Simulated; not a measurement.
# A breaking trace: CN, between Au (111) faces with pyramids, part 5 of 5

Aim: conductance and force as the electrodes are drawn apart.

DFT PBE, plane waves, PAW; relaxation of a junction, electrodes held but for their tips (the session's first sound run).

So far, transmission at the energy nearest the Fermi level, one spin: step 3 (transmission between the leads, displacement 0 Å) 0.0674; step 5 (displacement 0.4 Å) 0.0621; step 7 (displacement 0.8 Å) 0.0243; step 9 (displacement 1.2 Å) 0.00902.

### 11. Comparing the runs

Times are for 1 × NVIDIA GB200 with 16 threads of Arm Neoverse V2, shared host. The runs compared:

```csv
no.,displacement (Å),energy at zero smearing less the lowest (eV),time,memory (GiB)
1,0,0,14 s,1.8
2,0.4,0.4214,12 s,1.8
3,0.8,0.7775,24 s,1.9
4,1.2,0.8876,13 s,1.8
5,1.7,0.9540,16 s,1.9
```

### 12. Transmission between the leads, displacement 1.7 Å

This step: DFT PBE, plane waves, PAW; transmission of a junction between electrodes.

The transmission is computed for this geometry in the same way.

The input, input.yaml:

```yaml
crystal:
  lattice:
    - [8.8246926292, 0.0, 0.0]
    - [4.4123463146, 7.6424079975, 0.0]
    - [0.0, 0.0, 28.2240452817]
  atoms:
    - { symbol: Au, position: [0.722222222, 0.722222222, 0.0] }
    - { symbol: Au, position: [0.722222222, 0.055555556, 0.0] }
    - { symbol: Au, position: [0.722222222, 0.388888889, 0.0] }
    - { symbol: Au, position: [0.055555556, 0.722222222, 0.0] }
    - { symbol: Au, position: [0.0555555557, 0.0555555557, 0.0] }
    - { symbol: Au, position: [0.0555555557, 0.3888888887, 0.0] }
    - { symbol: Au, position: [0.388888889, 0.722222222, 0.0] }
    - { symbol: Au, position: [0.3888888887, 0.0555555557, 0.0] }
    - { symbol: Au, position: [0.388888889, 0.388888889, 0.0] }
    - { symbol: Au, position: [0.8333333333, 0.8333333333, 0.085096842] }
    - { symbol: Au, position: [0.833333333, 0.166666667, 0.085096842] }
    - { symbol: Au, position: [0.833333333, 0.5, 0.085096842] }
    - { symbol: Au, position: [0.166666667, 0.833333333, 0.085096842] }
    - { symbol: Au, position: [0.1666666667, 0.1666666667, 0.085096842] }
    - { symbol: Au, position: [0.166666667, 0.5, 0.085096842] }
    - { symbol: Au, position: [0.5, 0.833333333, 0.085096842] }
    - { symbol: Au, position: [0.5, 0.166666667, 0.085096842] }
    - { symbol: Au, position: [0.5, 0.5, 0.085096842] }
    - { symbol: Au, position: [0.9444444443, 0.9444444443, 0.170193682] }
    - { symbol: Au, position: [0.944444444, 0.277777778, 0.170193682] }
    - { symbol: Au, position: [0.9444444443, 0.6111111113, 0.170193682] }
    - { symbol: Au, position: [0.277777778, 0.944444444, 0.170193682] }
    - { symbol: Au, position: [0.277777778, 0.277777778, 0.170193682] }
    - { symbol: Au, position: [0.277777778, 0.611111111, 0.170193682] }
    - { symbol: Au, position: [0.6111111113, 0.9444444443, 0.170193682] }
    - { symbol: Au, position: [0.611111111, 0.277777778, 0.170193682] }
    - { symbol: Au, position: [0.611111111, 0.611111111, 0.170193682] }
    - { symbol: Au, position: [0.3897913348, 0.3897913348, 0.2488782501] }
    - { symbol: Au, position: [0.7204173305, 0.3897913348, 0.2488782501] }
    - { symbol: Au, position: [0.3897913348, 0.7204173305, 0.2488782501] }
    - { symbol: Au, position: [0.5, 0.5, 0.3260375087] }
    - { symbol: C, position: [0.5, 0.5, 0.3962703721] }
    - { symbol: "N", position: [0.5, 0.5, 0.4377447293] }
    - { symbol: Au, position: [0.5, 0.5, 0.5924685913] }
    - { symbol: Au, position: [0.6133178293, 0.6133178293, 0.6663668887] }
    - { symbol: Au, position: [0.2733643414, 0.6133178293, 0.6663668887] }
    - { symbol: Au, position: [0.6133178293, 0.2733643414, 0.6663668887] }
    - { symbol: Au, position: [0.388888889, 0.388888889, 0.744709474] }
    - { symbol: Au, position: [0.388888889, 0.722222222, 0.744709474] }
    - { symbol: Au, position: [0.3888888887, 0.0555555557, 0.744709474] }
    - { symbol: Au, position: [0.722222222, 0.388888889, 0.744709474] }
    - { symbol: Au, position: [0.722222222, 0.722222222, 0.744709474] }
    - { symbol: Au, position: [0.722222222, 0.055555556, 0.744709474] }
    - { symbol: Au, position: [0.0555555557, 0.3888888887, 0.744709474] }
    - { symbol: Au, position: [0.055555556, 0.722222222, 0.744709474] }
    - { symbol: Au, position: [0.0555555557, 0.0555555557, 0.744709474] }
    - { symbol: Au, position: [0.5, 0.5, 0.829806318] }
    - { symbol: Au, position: [0.5, 0.833333333, 0.829806318] }
    - { symbol: Au, position: [0.5, 0.166666667, 0.829806318] }
    - { symbol: Au, position: [0.833333333, 0.5, 0.829806318] }
    - { symbol: Au, position: [0.8333333333, 0.8333333333, 0.829806318] }
    - { symbol: Au, position: [0.833333333, 0.166666667, 0.829806318] }
    - { symbol: Au, position: [0.166666667, 0.5, 0.829806318] }
    - { symbol: Au, position: [0.166666667, 0.833333333, 0.829806318] }
    - { symbol: Au, position: [0.1666666667, 0.1666666667, 0.829806318] }
    - { symbol: Au, position: [0.611111111, 0.611111111, 0.914903158] }
    - { symbol: Au, position: [0.6111111113, 0.9444444443, 0.914903158] }
    - { symbol: Au, position: [0.611111111, 0.277777778, 0.914903158] }
    - { symbol: Au, position: [0.9444444443, 0.6111111113, 0.914903158] }
    - { symbol: Au, position: [0.9444444443, 0.9444444443, 0.914903158] }
    - { symbol: Au, position: [0.944444444, 0.277777778, 0.914903158] }
    - { symbol: Au, position: [0.277777778, 0.611111111, 0.914903158] }
    - { symbol: Au, position: [0.277777778, 0.944444444, 0.914903158] }
    - { symbol: Au, position: [0.277777778, 0.277777778, 0.914903158] }
kpoints:
  mp_grid: { grid: [4, 4, 1] }
scf:
  occupations: { method: fermi_dirac, width: 0.1 }
hamiltonian:
  xc: pbe
output:
  transmission:
    leads: [[55, 0]]
    e_range: [-0.42, 0.42]
    de: 0.035
    kmesh: [4, 4]
  write_potential: true
  write_density: true
  volumetric_format: npy
```

Launch:

```
$ dft run input.yaml --threads 16 --pin off --max-ram 61440MiB --backend cuda --events-out ev --progress --plain --runs-dir out --max-vram 78GiB
```

Numbers of over 12 decimals in the logs are rounded to 6 here.

Log:

```text
[...]
Crystal: 64 atoms, lattice volume = 1903.483 Å³
Basis set: ecut = 420 eV, 37289 PW (Γ)
Bands: 713, of which v1, the nominal top of the filled ones, is band 594 counted from 1 (593 counted from 0)
Symmetry: 6 space group operations
[...]
k-points: 4 of 16 (time reversal used)
[...]
transmission: 172 of 172 steps passed
[...]
SCF converged after 10 iterations
[...]
--- Transmission ---
  basis      : 595 plane waves across, 43 finite elements along
  points     : 4, standing for a mesh of 4 x 4
  on the GPU : 4 of these points
[...]
filled         : 7.0 meV over the level at which it is neutral
    channels       : 7.687500e0 a spin
[...]
junction   : crystal 0 to crystal 0, -0.50 to 25.32 Å
    transmission   : 2.645980e-3 a spin
[...]
resistance     : 3.2828e0 Ω µm² beyond half of each lead's own
```

It took 60 s on 1 × NVIDIA GB200 with 16 threads of Arm Neoverse V2, shared host; peak memory 6.4 GiB.

Transmission, one spin against energy, zero at the Fermi level:

energy (eV), transmission, one spin and a bar from the least value:
```
   -0.420    0.00275 ##############################
   -0.385    0.00270 ############################
   -0.350    0.00266 ##########################
   -0.315    0.00261 ########################
   -0.245    0.00256 #######################
   -0.210    0.00259 ########################
   -0.175    0.00258 #######################
   -0.140    0.00263 #########################
   -0.105    0.00260 ########################
   -0.070    0.00260 ########################
   -0.035    0.00263 #########################
    0.000    0.00265 ##########################
    0.035    0.00267 ###########################
    0.070    0.00274 ##############################
    0.105    0.00271 ############################
    0.140    0.00273 #############################
    0.175    0.00271 #############################
    0.210    0.00200 
    0.245    0.00215 ######
    0.315    0.00241 #################
    0.350    0.00251 #####################
    0.385    0.00254 ######################
    0.420    0.00252 #####################
```

The conductance is 0.00265 G₀. The conductance is 0.29 times that of the last run that gave one. The lead's Hamiltonian steps by 51.3 meV, which the program calls too much for a lead. The largest term of the program's error estimate is 41 %, from band edges of the leads and from resonances.

### 13. Side by side

Times are for 1 × NVIDIA GB200 with 16 threads of Arm Neoverse V2, shared host. The runs compared:

```csv
no.,displacement (Å),conductance at 300 K (G₀),time,memory (GiB)
1,0,0.06851,58 s,6.4
2,0.4,0.06328,64 s,6.1
3,0.8,0.02434,57 s,6.7
4,1.2,0.009034,71 s,6.2
5,1.7,0.002651,60 s,6.4
```

The runs together. Transmission against energy, zero at the Fermi level:

```csv
energy (eV),0,0.4,0.8,1.2,1.7
-0.420,0.0530,0.0559,0.0243,0.00938,0.00275
-0.350,0.0698,0.0724,0.0235,0.00905,0.00266
-0.315,0.0761,0.0731,0.0232,0.00889,0.00261
-0.245,0.0808,0.0749,0.023,0.00873,0.00256
-0.210,0.0810,0.0753,0.0233,0.00882,0.00259
-0.175,0.0788,0.0727,0.0233,0.00878,0.00258
-0.105,0.0728,0.0657,0.0237,0.00885,0.00260
-0.070,0.0697,0.0631,0.0238,0.00888,0.00260
0.000,0.0674,0.0621,0.0243,0.00902,0.00265
0.070,0.0685,0.0650,0.0247,0.00928,0.00274
0.105,0.0703,0.0681,0.0252,0.00925,0.00271
0.175,0.0796,0.0823,0.0265,0.00939,0.00271
0.245,0.198,0.176,0.0215,0.00744,0.00215
0.315,0.140,0.108,0.0237,0.00828,0.00241
0.350,0.111,0.0840,0.0238,0.00852,0.00251
0.420,0.0821,0.0625,0.0221,0.00834,0.00252
```

### 14. What came out

- conductance at 0 Å: 0.0685 G₀
- conductance at 0.4 Å: 0.0633 G₀
- conductance at 0.8 Å: 0.0243 G₀
- conductance at 1.2 Å: 0.00903 G₀
- conductance at 1.7 Å: 0.00265 G₀
- largest mean force between two steps, from the relaxed energies: 1.69 nN

Along the trace the conductance goes from 0.0685 G₀ to 0.00265 G₀. The mean force, from the relaxations' energies at zero smearing, peaks at 1.69 nN between 0 and 0.4 Å and falls to 0.21 nN by the last step, so the contact gives way after its peak and the current then tunnels. From the first step to the last, the distance that grows most is that between a tip atom and the bridge, from 2.15 to 4.37 Å. The largest force falls in the first interval, so the trace may begin past the contact's plateau. Only 10 atoms are free, and every relaxation keeps 6 symmetry operations or more, which bars some slips and sideways moves. On the relaxations' thin mesh such forces are good to some tenths of a nN. Each step is relaxed from the one before without thermal motion; a real trace also samples thermal rearrangements. Transport is coherent and elastic here: the atoms are frozen, so scattering by vibrations plays no part. The free region is short: held atoms still bear up to 0.7 eV/Å after a relaxation. Spin-orbit coupling is left out, which matters for the bands of heavy atoms. In 5 runs the program finds the step of the lead's Hamiltonian too large, so longer leads may change the transmission. One term of the program's error estimate for a conductance, of a junction or of the perfect wire, exceeds 1000 % in this session. A cell with an odd number of electrons ran without spin; a level of the scatterer near the Fermi level could split if spin were allowed.

[Logs are printed without paths, hosts, clocks, repeated set-up lines and the standing remarks that a program may print on its own settings, such as how far it seeks lower states.]

[Hosts, paths, dates, database ids (printed as entryN), source tags and the programs' standing remarks are cut or masked in the printed files.]
